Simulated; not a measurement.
## 1T-BiSI 3 layers, AA: dipole of the cell against applied field, fitted and tested on a withheld row

System: 1T-BiSI 3 layers, AA, 3 I, 3 Bi and 3 S in the cell. Cell as run: a = 4.132, b = 4.132, c = 34.555 Å, angles 90.0, 90.0, 120.0°, 9 atoms. From the study “3-layer 1T-BiSI (AA) in a perpendicular field”.

Method: plane-wave DFT, PBE-D3(BJ), built-in PAW; response to a field along the normal, atoms held. The program's warnings: xc potential rough in thin density. Semilocal functionals give gaps that are too small, and excitons are not included. The field series itself is without spin-orbit coupling.

Computed values, one withheld:

```
applied field (V/Å)  dipole of the cell (e·Å)
               -0.2                   -0.3590
               -0.1                         ?
                  0                   -0.0883
                0.1                    0.0471
                0.2                    0.1826
               0.35                    0.3862
```

Fit the rows given and predict the dipole of the cell at applied field = -0.1 V/Å.

**Law.** In a weak field the induced dipole is proportional to the field, so the points should lie on a straight line whose intercept is the permanent dipole. In symbols, p = c0 + c1 F, with dipole of the cell in e·Å.

**Fit.** Least squares on 5 rows: the means are 0.09 for F and 0.03372 for the value; the sums about the means are Sxx = 0.172 and Sxy = 0.233026. So c1 = Sxy/Sxx = 1.3548 and c0 = 0.03372 − c1 × 0.09 = -0.088212.

```
applied field (V/Å)  computed       fit  computed − fit
               -0.2   -0.3590  -0.35917         0.00017
                  0   -0.0883  -0.08821        -0.00009
                0.1    0.0471   0.04727        -0.00017
                0.2    0.1826   0.18275        -0.00015
               0.35    0.3862   0.38597         0.00023
```

The slope, 1.35 e Å²/V, is the response of the cell; times 14.40 eV Å it is a polarisability volume α of 19.5 Å³. Over the cell's area of 14.78 Å², 4πα/A = 16.6 Å, which in a slab model is d (1 − 1/ε).

**Prediction.** At applied field = -0.1 V/Å the law predicts -0.22369 e·Å. The computed value is -0.2237 e·Å, within one unit of its last digit of the prediction. The row lies between fitted rows, so this is an interpolation. The miss is of the size of the rounding of the printed values.

Wall times in the study that this comes from, which may hold more runs than are used here (PBE-D3(BJ), BiSI, 9 atoms, k-mesh 12×12×1, cutoff 420 eV), all on 4 threads of Arm Neoverse V1, shared host:

| run | runs | wall time |
| --- | --- | --- |
| SCF, bands and DOS | 2 | 67 to 75 s each |
| SCF and bands | 4 | 57 to 62 s each |

[Logs are printed without paths, hosts, clocks, repeated set-up lines and the standing remarks that a program may print on its own settings, such as how far it seeks lower states.]

[Hosts, paths, dates, database ids (printed as entryN), source tags and the programs' standing remarks are cut or masked in the printed files.]

[Maps of the electrostatic potential energy from the program leave out the sawtooth potential of an applied field or a dipole correction, so their vacuum need not be flat; planar profiles and work functions include it.]
